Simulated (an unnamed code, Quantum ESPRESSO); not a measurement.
# Thickness dependence of 1T-HfTe2, part 7 of 8

Aim: screening, gap and ionisation potential of 1T-HfTe2 against the number of layers.

Quantum ESPRESSO 7.5; plane-wave DFT, PBEsol, GBRV ultrasoft pseudopotentials; geometry by the unnamed code with PAW datasets.

So far. Step 14 (Band structure, 2 layers: no field): By band count these two levels touch or overlap: there is no gap, and they are no band edges. Step 17 (SCF with pw.x, 3 layers: no field): By band count these two levels touch or overlap: there is no gap, and they are no band edges.

### Step 19. Self-consistent run, 3 layers: field 0.1 V/Å

File n3.f1.in:

```
&control
  prefix = 'n3.f1'
  outdir = './out'
  pseudo_dir = './pseudo'
  calculation = 'scf'
  tprnfor = .true.
  tefield = .true.
  dipfield = .true.
/
&system
  ibrav = 0
  nat = 9
  ntyp = 2
  ecutwfc = 40
  ecutrho = 200
  occupations = 'smearing'
  smearing = 'fd'
  degauss = 0.004
  edir = 3
  emaxpos = 0.97
  eopreg = 0.04
  eamp = 0.00194469
  nbnd = 40
/
&electrons
  conv_thr = 1e-09
  mixing_beta = 0.4
  electron_maxstep = 120
  mixing_mode = 'plain'
  startingpot = 'file'
/
ATOMIC_SPECIES
  Te  127.6000  te_pbesol_v1.uspp.F.UPF
  Hf  178.4900  hf_pbesol_v1.uspp.F.UPF
CELL_PARAMETERS angstrom
  3.89701023633154 0.00000000000000 0.00000000000000
  -1.94850511816577 3.37490986347111 -0.00000000000000
  0.00000000000000 -0.00000000000000 34.97944198980000
ATOMIC_POSITIONS crystal
  Te  0.666666666667 0.333333333333 0.259254795677
  Hf  0.000000000000 0.000000000000 0.310734055272
  Te  0.333333333333 0.666666666667 0.361771998889
  Te  0.666666666667 0.333333333333 0.448867306467
  Hf  0.000000000000 0.000000000000 0.500031177603
  Te  0.333333333333 0.666666666667 0.551195330644
  Te  0.666666666667 0.333333333333 0.638196180391
  Hf  -0.000000000000 -0.000000000000 0.689234756875
  Te  0.333333333333 0.666666666667 0.740714398183
K_POINTS automatic
  6 6 1 0 0 0
```

The run is started by

```console
> cp -r out/n3.f0.save out/n3.f1.save
> OMP_NUM_THREADS=1 mpirun -n 4 pw.x -nk 2 -in n3.f1.in > n3.f1.out
```

The program printed:

```text
[banner, memory and clock lines left out]
Program PWSCF v.7.5 starts
[...]
number of electrons       =        72.00
     number of Kohn-Sham states=           40
     kinetic-energy cutoff     =      40.0000  Ry
     charge density cutoff     =     200.0000  Ry
[...]
number of k points=    20  Fermi-Dirac smearing, width (Ry)=  0.0040
[...]
Dense  grid:   148401 G-vectors     FFT dimensions: (  36,  36, 300)
[...]
The initial density is read from file :
[...]
negative rho (up, down):  3.344E-01 0.000E+00
[...]
Starting wfcs are   63 randomized atomic wfcs
[...]
negative rho (up, down):  3.342E-01 0.000E+00
[...]
estimated scf accuracy    <       2.46926328 Ry
[...]
negative rho (up, down):  3.338E-01 0.000E+00
[...]
estimated scf accuracy    <    4870.99271778 Ry
[...]
negative rho (up, down):  3.337E-01 0.000E+00
[...]
estimated scf accuracy    <     198.48640193 Ry
[...]
negative rho (up, down):  3.338E-01 0.000E+00
[...]
estimated scf accuracy    <       0.90422016 Ry
[...]
negative rho (up, down):  3.339E-01 0.000E+00
[...]
estimated scf accuracy    <       0.03968090 Ry
[...]
negative rho (up, down):  3.338E-01 0.000E+00
[...]
estimated scf accuracy    <       0.11359248 Ry
[...]
negative rho (up, down):  3.339E-01 0.000E+00
[...]
estimated scf accuracy    <       0.06595539 Ry
[...]
negative rho (up, down):  3.340E-01 0.000E+00
[...]
estimated scf accuracy    <       0.03642383 Ry
[...]
negative rho (up, down):  3.340E-01 0.000E+00
[...]
estimated scf accuracy    <       0.02042920 Ry
[...]
negative rho (up, down):  3.343E-01 0.000E+00
[...]
estimated scf accuracy    <       0.01064893 Ry
[...]
negative rho (up, down):  3.347E-01 0.000E+00
[...]
estimated scf accuracy    <       0.01014154 Ry
[...]
negative rho (up, down):  3.344E-01 0.000E+00
[...]
estimated scf accuracy    <       0.00475513 Ry
[...]
negative rho (up, down):  3.344E-01 0.000E+00
[...]
estimated scf accuracy    <       0.00063916 Ry
[...]
negative rho (up, down):  3.344E-01 0.000E+00
[...]
estimated scf accuracy    <       0.00020845 Ry
[...]
negative rho (up, down):  3.344E-01 0.000E+00
[...]
estimated scf accuracy    <       0.00003177 Ry
[...]
negative rho (up, down):  3.344E-01 0.000E+00
[...]
estimated scf accuracy    <       0.00001259 Ry
[...]
negative rho (up, down):  3.344E-01 0.000E+00
[...]
estimated scf accuracy    <       0.00000612 Ry
[...]
negative rho (up, down):  3.344E-01 0.000E+00
[...]
estimated scf accuracy    <       0.00000131 Ry
[...]
negative rho (up, down):  3.344E-01 0.000E+00
[...]
estimated scf accuracy    <       0.00000232 Ry
[...]
negative rho (up, down):  3.344E-01 0.000E+00
[...]
estimated scf accuracy    <       0.00000005 Ry
[...]
negative rho (up, down):  3.344E-01 0.000E+00
[...]
estimated scf accuracy    <       0.00000003 Ry
[...]
negative rho (up, down):  3.344E-01 0.000E+00
[...]
estimated scf accuracy    <          8.4E-09 Ry
[...]
negative rho (up, down):  3.344E-01 0.000E+00
[...]
estimated scf accuracy    <       0.00000002 Ry
[...]
negative rho (up, down):  3.344E-01 0.000E+00
[...]
estimated scf accuracy    <          5.4E-09 Ry
[...]
negative rho (up, down):  3.344E-01 0.000E+00
[...]
estimated scf accuracy    <          2.2E-09 Ry
[...]
negative rho (up, down):  3.344E-01 0.000E+00
[...]
estimated scf accuracy    <          1.4E-09 Ry
[...]
negative rho (up, down):  3.344E-01 0.000E+00
[...]
Computed dipole along edir(3) :
        Dipole                0.2651 Ry au,          0.6738 Debye
        Dipole field          0.0011 Ry au,
        E field amplitude [Ha a.u.]:  1.9447E-03
        Potential amp.        0.1106 Ry
        Total length         63.4575 bohr
[...]
the Fermi energy is     2.5826 ev
!    total energy              =    -634.74277701 Ry
     estimated scf accuracy    <          1.3E-10 Ry
     smearing contrib. (-TS)   =      -0.00198204 Ry
     internal energy E=F+TS    =    -634.74079497 Ry
[...]
one-electron contribution =   -3195.69346504 Ry
     hartree contribution      =    1606.46907393 Ry
     xc contribution           =    -312.01728074 Ry
     ewald contribution        =    1266.50162345 Ry
     electric field correction =      -0.00074657 Ry
     convergence has been achieved in  27 iterations
     negative rho (up, down):  3.344E-01 0.000E+00
[...]
Total force =     0.018256     Total SCF correction =     0.000031
[...]
```

Numbers from this step:

```
free energy                          : -8636.1154 eV
energy at zero smearing              : -8636.1020 eV
Fermi energy                         : 2.583 eV
dipole along the normal              : 0.1403 e·Å
valence top, on the run's zero       : 3.202 eV
conduction bottom, on the run's zero : 2.459 eV
```

By band count these two levels touch or overlap: there is no gap, and they are no band edges.

### Step 20. Electrostatic potential, 3 layers

File n3.f1.pot.in:

```
&inputpp
  prefix = 'n3.f1'
  outdir = './out'
  filplot = 'n3.f1.pot.dat'
  plot_num = 11
/
```

The run is started by

```console
> OMP_NUM_THREADS=1 mpirun -n 4 pp.x -in n3.f1.pot.in > n3.f1.pot.out
```

This step gave:

| Item | Value |
| --- | --- |
| slope of the potential above | 0.1001 eV/Å |
| upper vacuum line continued to the top atoms, over the Fermi level | 4.762 eV |
| slope of the potential below | 0.09992 eV/Å |
| lower vacuum line continued to the bottom atoms, over the Fermi level | 5.008 eV |

The slope in the vacuum is 0.100 eV/Å for an applied 0.10 V/Å, as it should be.

[end of part 7 of 8]

[Logs are printed without paths, hosts, clocks, repeated set-up lines and the standing remarks that a program may print on its own settings, such as how far it seeks lower states.]

[Hosts, paths, dates, database ids (printed as entryN), source tags and the programs' standing remarks are cut or masked in the printed files.]

[Maps of the electrostatic potential energy from the unnamed code leave out the sawtooth potential of an applied field or a dipole correction, so their vacuum need not be flat; planar profiles and work functions include it.]
